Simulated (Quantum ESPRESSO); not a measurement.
# Band extrema and thermoelectric coefficients of PbS, part 2 of 5

How do electrons and holes move in PbS? Find the band edges, their curvature and the transport coefficients against doping.

Quantum ESPRESSO 7.5; DFT PBEsol, scalar-relativistic, plane waves, GBRV ultrasoft pseudopotentials.

So far, gap on the ground-state mesh (eV): step 2 (a first look on a coarse mesh) 0.269.

### 3. Relaxing the structure

Band edges move by tens of meV for each per cent of volume, so cell and ions are relaxed before anything is read from the bands.

Input file relax.in:

```
&control
   calculation = 'vc-relax'
   prefix = 'x'
   outdir = './tmp'
   pseudo_dir = './pseudo'
   tprnfor = .true.
   tstress = .true.
   forc_conv_thr = 2.0d-05
   etot_conv_thr = 1.0d-07
   nstep = 40
/
&system
   ibrav = 0
   nat = 2
   ntyp = 2
   ecutwfc = 40.0
   ecutrho = 240.0
   occupations = 'smearing'
   smearing = 'gaussian'
   degauss = 0.002
/
&electrons
   conv_thr = 1.0d-11
   mixing_beta = 0.7
   electron_maxstep = 100
/
&ions
/
&cell
   press_conv_thr = 0.1
/
ATOMIC_SPECIES
 S      32.0600  S.upf
 Pb    207.2000  Pb.upf
CELL_PARAMETERS angstrom
     0.000000000    2.968000000    2.968000000
     2.968000000    0.000000000    2.968000000
     2.968000000    2.968000000    0.000000000
ATOMIC_POSITIONS crystal
 S      0.000000000   0.000000000   0.000000000
 Pb     0.500000000   0.500000000   0.500000000
K_POINTS automatic
 10 10 10 0 0 0
```

Command:

```
OMP_NUM_THREADS=1 mpirun -n 4 pw.x -nk 4 -in relax.in > relax.out
```

Log:

```text
[banner, memory and clock lines left out]
Program PWSCF v.7.5

     Message from routine setup:
     using ibrav=0 with symmetry is DISCOURAGED, use correct ibrav instead

     G-vector sticks info

     bravais-lattice index     =            0
     lattice parameter (alat)  =       7.9319  a.u.
     unit-cell volume          =     352.8729 (a.u.)^3
     number of atoms/cell      =            2
     number of atomic types    =            2
     number of electrons       =        20.00
     number of Kohn-Sham states=           14
     kinetic-energy cutoff     =      40.0000  Ry
     charge density cutoff     =     240.0000  Ry
     scf convergence threshold =      1.0E-11
     mixing beta               =       0.7000
     number of iterations used =            8  plain     mixing
     energy convergence thresh.=      1.0E-07
     force convergence thresh. =      2.0E-05
     press convergence thresh. =      1.0E-01
     Exchange-correlation= SLA  PW   PSX  PSC
                           (   1   4  10   8   0   0   0)
     nstep                     =           40

     celldm(1)=   7.931910  celldm(2)=   0.000000  celldm(3)=   0.000000
     celldm(4)=   0.000000  celldm(5)=   0.000000  celldm(6)=   0.000000

     crystal axes: (cart. coord. in units of alat)
               a(1) = (   0.000000   0.707107   0.707107 )
               a(2) = (   0.707107   0.000000   0.707107 )
               a(3) = (   0.707107   0.707107   0.000000 )

     reciprocal axes: (cart. coord. in units 2 pi/alat)
               b(1) = ( -0.707107  0.707107  0.707107 )
               b(2) = (  0.707107 -0.707107  0.707107 )
               b(3) = (  0.707107  0.707107 -0.707107 )

     PseudoPot. # 1 for S  read from file:
     ./pseudo/S.upf
     Pseudo is Ultrasoft + core correction, Zval =  6.0
     Using radial grid of  907 points,  6 beta functions with:
                l(1) =   0
                l(2) =   0
                l(3) =   1
                l(4) =   1
                l(5) =   2
                l(6) =   2
     Q(r) pseudized with  8 coefficients,  rinner =    1.300   1.300   1.300
                                                       1.300   1.300

     PseudoPot. # 2 for Pb read from file:
     ./pseudo/Pb.upf
     Pseudo is Ultrasoft + core correction, Zval = 14.0
     Using radial grid of  899 points,  6 beta functions with:
                l(1) =   0
                l(2) =   0
                l(3) =   1
                l(4) =   1
                l(5) =   2
                l(6) =   2
     Q(r) pseudized with  6 coefficients,  rinner =    1.000   1.000   1.000
                                                       1.000   1.000

     atomic species   valence    mass     pseudopotential
     S                 6.00    32.06000     S ( 1.00)
     Pb               14.00   207.20000     Pb( 1.00)

     48 Sym. Ops., with inversion, found

   Cartesian axes

     site n.     atom                  positions (alat units)
         1        S      tau(   1) = (   0.0000000   0.0000000   0.0000000  )
         2        Pb     tau(   2) = (   0.7071068   0.7071068   0.7071068  )

     number of k points=    47  Gaussian smearing, width (Ry)=  0.0020
                       cart. coord. in units 2pi/alat
        k(    1) = (   0.0000000   0.0000000   0.0000000), wk =   0.0020000
        k(    2) = (   0.0707107   0.0707107  -0.0707107), wk =   0.0160000
        k(    3) = (   0.1414214   0.1414214  -0.1414214), wk =   0.0160000
        k(    4) = (   0.2121320   0.2121320  -0.2121320), wk =   0.0160000
        k(    5) = (   0.2828427   0.2828427  -0.2828427), wk =   0.0160000
        k(    6) = (  -0.3535534  -0.3535534   0.3535534), wk =   0.0080000
        k(    7) = (   0.1414214  -0.0000000   0.0000000), wk =   0.0120000
        k(    8) = (   0.2121320   0.0707107  -0.0707107), wk =   0.0480000
        k(    9) = (   0.2828427   0.1414214  -0.1414214), wk =   0.0480000
        k(   10) = (   0.3535534   0.2121320  -0.2121320), wk =   0.0480000
        k(   11) = (  -0.2828427  -0.4242641   0.4242641), wk =   0.0480000
        k(   12) = (  -0.2121320  -0.3535534   0.3535534), wk =   0.0480000
        k(   13) = (  -0.1414214  -0.2828427   0.2828427), wk =   0.0480000
        k(   14) = (  -0.0707107  -0.2121320   0.2121320), wk =   0.0480000
        k(   15) = (   0.0000000  -0.1414214   0.1414214), wk =   0.0240000
        k(   16) = (   0.2828427  -0.0000000   0.0000000), wk =   0.0120000
[...]
Dense  grid:    22219 G-vectors     FFT dimensions: (  40,  40,  40)

     Smooth grid:    12039 G-vectors     FFT dimensions: (  32,  32,  32)

     Check: negative core charge=   -0.000005

     Initial potential from superposition of free atoms

     starting charge      19.9979, renormalised to      20.0000

     negative rho (up, down):  1.660E-02 0.000E+00
     Starting wfcs are   13 randomized atomic wfcs +    1 random wfcs

     per-process dynamical memory:    39.3 Mb

     Self-consistent Calculation

     iteration #  1     ecut=    40.00 Ry     beta= 0.70
     Davidson diagonalization with overlap
     ethr =  1.00E-02,  avg # of iterations =  3.7

     Threshold (ethr) on eigenvalues was too large:
     Diagonalizing with lowered threshold

     Davidson diagonalization with overlap
     ethr =  5.66E-04,  avg # of iterations =  1.1

     negative rho (up, down):  1.542E-02 0.000E+00

     total energy              =    -187.93231067 Ry
     estimated scf accuracy    <       0.11057851 Ry

     iteration #  2     ecut=    40.00 Ry     beta= 0.70
     Davidson diagonalization with overlap
     ethr =  5.53E-04,  avg # of iterations =  2.0

     negative rho (up, down):  1.594E-02 0.000E+00

     total energy              =    -187.95907503 Ry
     estimated scf accuracy    <       0.09813505 Ry

     iteration #  3     ecut=    40.00 Ry     beta= 0.70
     Davidson diagonalization with overlap
     ethr =  4.91E-04,  avg # of iterations =  2.0

     negative rho (up, down):  1.582E-02 0.000E+00

     total energy              =    -187.97947570 Ry
     estimated scf accuracy    <       0.00055366 Ry

     iteration #  4     ecut=    40.00 Ry     beta= 0.70
     Davidson diagonalization with overlap
     ethr =  2.77E-06,  avg # of iterations =  5.2

     negative rho (up, down):  1.585E-02 0.000E+00

     total energy              =    -187.97960722 Ry
     estimated scf accuracy    <       0.00001417 Ry

     iteration #  5     ecut=    40.00 Ry     beta= 0.70
     Davidson diagonalization with overlap
     c_bands:  1 eigenvalues not converged
[...]
k(   43) = (  -0.0000000  -0.4269950   0.5693266), wk =   0.0480000
        k(   44) = (  -0.7116583   0.1423317   0.0000000), wk =   0.0240000
        k(   45) = (  -0.1423317  -0.4269950   0.7116583), wk =   0.0480000
        k(   46) = (  -0.0711658  -0.3558291   0.6404924), wk =   0.0480000
        k(   47) = (  -0.7116583   0.2846633  -0.0000000), wk =   0.0240000

     Dense  grid:    21883 G-vectors     FFT dimensions: (  40,  40,  40)

     Smooth grid:    11791 G-vectors     FFT dimensions: (  32,  32,  32)

     Check: negative core charge=   -0.000005

     Initial potential from superposition of free atoms

     starting charge      19.9979, renormalised to      20.0000

[...]
Starting wfcs are   13 randomized atomic wfcs +    1 random wfcs

     per-process dynamical memory:    45.7 Mb

     Self-consistent Calculation

[...]
c_bands:  1 eigenvalues not converged
     c_bands:  1 eigenvalues not converged
     c_bands:  1 eigenvalues not converged
     c_bands:  1 eigenvalues not converged
     c_bands:  1 eigenvalues not converged
[...]
total energy              =    -187.97987645 Ry
[...]
iteration #  5     ecut=    40.00 Ry     beta= 0.70
     Davidson diagonalization with overlap
     c_bands:  1 eigenvalues not converged
     ethr =  3.76E-08,  avg # of iterations = 10.3

[...]
total energy              =    -187.97989027 Ry
     estimated scf accuracy    <       0.00000177 Ry

     iteration #  6     ecut=    40.00 Ry     beta= 0.70
     Davidson diagonalization with overlap
     ethr =  8.84E-09,  avg # of iterations =  3.4

[...]
total energy              =    -187.97989060 Ry
     estimated scf accuracy    <       0.00000012 Ry

     iteration #  7     ecut=    40.00 Ry     beta= 0.70
     Davidson diagonalization with overlap
     ethr =  6.12E-10,  avg # of iterations =  7.7

     negative rho (up, down):  1.604E-02 0.000E+00

     total energy              =    -187.97989075 Ry
     estimated scf accuracy    <          6.0E-09 Ry

     iteration #  8     ecut=    40.00 Ry     beta= 0.70
     Davidson diagonalization with overlap
     ethr =  3.00E-11,  avg # of iterations =  6.4

     negative rho (up, down):  1.603E-02 0.000E+00

     total energy              =    -187.97989075 Ry
     estimated scf accuracy    <          2.6E-09 Ry

     iteration #  9     ecut=    40.00 Ry     beta= 0.70
     Davidson diagonalization with overlap
     ethr =  1.29E-11,  avg # of iterations =  5.2

     negative rho (up, down):  1.603E-02 0.000E+00

     total energy              =    -187.97989075 Ry
     estimated scf accuracy    <          8.2E-10 Ry

     iteration # 10     ecut=    40.00 Ry     beta= 0.70
     Davidson diagonalization with overlap
     ethr =  4.11E-12,  avg # of iterations =  1.7

     negative rho (up, down):  1.604E-02 0.000E+00

     total energy              =    -187.97989075 Ry
     estimated scf accuracy    <          4.3E-11 Ry

     iteration # 11     ecut=    40.00 Ry     beta= 0.70
     Davidson diagonalization with overlap
     ethr =  2.14E-13,  avg # of iterations =  8.4

     negative rho (up, down):  1.604E-02 0.000E+00

     total energy              =    -187.97989075 Ry
     estimated scf accuracy    <          4.8E-13 Ry

     iteration # 12     ecut=    40.00 Ry     beta= 0.70
     Davidson diagonalization with overlap
     ethr =  1.00E-13,  avg # of iterations =  1.1

     negative rho (up, down):  1.604E-02 0.000E+00

     End of self-consistent calculation

          k = 0.0000 0.0000 0.0000 (  1459 PWs)   bands (ev):

[...]
k = 0.0000-0.1423 0.1423 (  1464 PWs)   bands (ev):

[...]
k = 0.2847 0.0000-0.0000 (  1479 PWs)   bands (ev):

[...]
k = 0.3558 0.0712-0.0712 (  1469 PWs)   bands (ev):

[...]
k = 0.4270 0.1423-0.1423 (  1472 PWs)   bands (ev):

[...]
k = 0.0000-0.2847 0.2847 (  1478 PWs)   bands (ev):

[...]
k = 0.4270-0.0000 0.0000 (  1471 PWs)   bands (ev):

[...]
k = 0.4982 0.0712-0.0712 (  1483 PWs)   bands (ev):

[...]
k = 0.5693 0.0000-0.0000 (  1480 PWs)   bands (ev):

[...]
k = 0.0000-0.5693 0.5693 (  1476 PWs)   bands (ev):

[...]
k =-0.7117 0.0000 0.0000 (  1476 PWs)   bands (ev):

[...]
k = 0.2847 0.1423-0.0000 (  1474 PWs)   bands (ev):

[...]
k = 0.3558 0.2135-0.0712 (  1473 PWs)   bands (ev):

[...]
k = 0.4270 0.1423-0.0000 (  1473 PWs)   bands (ev):

[...]
k =-0.2135-0.4982 0.6405 (  1481 PWs)   bands (ev):

[...]
k =-0.1423-0.4270 0.5693 (  1493 PWs)   bands (ev):

[...]
k =-0.0712-0.3558 0.4982 (  1488 PWs)   bands (ev):

[...]
k = 0.0000-0.2847 0.4270 (  1481 PWs)   bands (ev):

    -8.0761  -8.0218  -8.0150  -7.9843  -7.9805  -3.7017   0.5258   4.9357
[...]
k =-0.1423-0.5693 0.7117 (  1482 PWs)   bands (ev):

    -8.1441  -8.0396  -7.9928  -7.9678  -7.9625  -3.4073   1.0106   4.3160
[...]
k =-0.0712-0.4982 0.6405 (  1481 PWs)   bands (ev):

    -8.1417  -8.0298  -7.9991  -7.9762  -7.9591  -3.2352   0.8024   3.9214
[...]
k =-0.0000-0.4270 0.5693 (  1483 PWs)   bands (ev):

    -8.1218  -8.0161  -8.0064  -7.9900  -7.9630  -3.2382   0.5353   4.0378
     5.1667   7.2366  11.1309  12.8241  13.5298  15.8285

          k =-0.7117 0.1423 0.0000 (  1494 PWs)   bands (ev):

    -8.1659  -8.0420  -7.9877  -7.9653  -7.9557  -3.1935   1.1786   3.5091
     4.9701   5.9298  12.5998  13.2472  14.1469  14.8935

          k =-0.1423-0.4270 0.7117 (  1476 PWs)   bands (ev):

    -8.1186  -8.0178  -8.0112  -7.9859  -7.9628  -3.3207   0.5911   4.5803
     4.6532   7.4532  10.9735  13.0359  13.1701  16.0035

          k =-0.0712-0.3558 0.6405 (  1478 PWs)   bands (ev):

    -8.1229  -8.0132  -8.0023  -8.0014  -7.9591  -3.2187   0.5782   4.3426
     4.4548   7.7104  10.7361  13.2062  13.3121  16.7400

          k =-0.7117 0.2847-0.0000 (  1480 PWs)   bands (ev):

    -8.1374  -8.0191  -8.0036  -7.9898  -7.9557  -3.1700   0.7712   3.9022
     4.4514   7.3641  11.2947  13.0711  13.6502  16.0682

     the Fermi energy is     8.8812 ev

!    total energy              =    -187.97989075 Ry
     estimated scf accuracy    <          1.4E-14 Ry
     smearing contrib. (-TS)   =      -0.00000000 Ry
     internal energy E=F+TS    =    -187.97989075 Ry

     The total energy is F=E-TS. E is the sum of the following terms:
     one-electron contribution =     -35.85663193 Ry
     hartree contribution      =      31.14161043 Ry
     xc contribution           =     -71.40413015 Ry
     ewald contribution        =    -111.86073910 Ry

     convergence has been achieved in  12 iterations

     negative rho (up, down):  1.604E-02 0.000E+00

     Forces acting on atoms (cartesian axes, Ry/au):

     atom    1 type  1   force =     0.00000000    0.00000000    0.00000000
     atom    2 type  2   force =     0.00000000    0.00000000    0.00000000

     Total force =     0.000000     Total SCF correction =     0.000000

     Computing stress (Cartesian axis) and pressure

     negative rho (up, down):  1.604E-02 0.000E+00
          total   stress  (Ry/bohr**3)                   (kbar)     P=        0.06
   0.00000044   0.00000000   0.00000000            0.06        0.00        0.00
   0.00000000   0.00000044   0.00000000            0.00        0.06        0.00
   0.00000000   0.00000000   0.00000044            0.00        0.00        0.06

     XML data file, charge density, pseudopotentials, collected wavefunctions
```

Elapsed: 22 s, on 4 MPI ranks of AMD EPYC 9R14 (Zen 4), shared host; peak memory 0.09 GiB.

The steps of the relaxation:

```csv
step,energy less that of the first step (eV),largest force (eV/Å),volume (Å³)
1,0.0000,0.0000,52.29
2,-0.0017,0.0000,52.00
3,-0.0033,0.0000,51.56
4,-0.0035,0.0000,51.29
5,-0.0035,0.0000,51.29
6,-0.0034,0.0000,51.29
```

```csv
"conventional cell, symmetrised",before,after,change
a (Å),5.936,5.898,-0.6 %
b (Å),5.936,5.898,-0.6 %
c (Å),5.936,5.898,-0.6 %
volume (Å³/atom),26.15,25.65,-1.9 %
```

The relaxed structure:

```cif
data_structure
_symmetry_space_group_name_H-M 'P 1'
_symmetry_Int_Tables_number 1
_cell_length_a 4.1705
_cell_length_b 4.1705
_cell_length_c 4.1705
_cell_angle_alpha 60.000
_cell_angle_beta 60.000
_cell_angle_gamma 60.000
_cell_volume 51.29
loop_
_atom_site_label
_atom_site_type_symbol
_atom_site_fract_x
_atom_site_fract_y
_atom_site_fract_z
_atom_site_occupancy
S1 S 0.00000 0.00000 0.00000 1
Pb2 Pb 0.50000 0.50000 0.50000 1
```

This step gave:

```
free energy                  : -2557.5967 eV
energy per atom              : -1278.7984 eV
volume per atom              : 25.65 Å³
pressure                     : 0.006000 GPa
gap on the ground-state mesh : 0.1937 eV
```

The cell shrank by 1.9 % in volume.

(Continued in part 3 of 5.)

[Launcher and loader lines and one remark on files are left out of these logs.]

[Logs are printed without paths, hosts, clocks, repeated set-up lines and the standing remarks that a program may print on its own settings, such as how far it seeks lower states.]

[Hosts, paths, dates, database ids (printed as entryN), source tags and the programs' standing remarks are cut or masked in the printed files.]
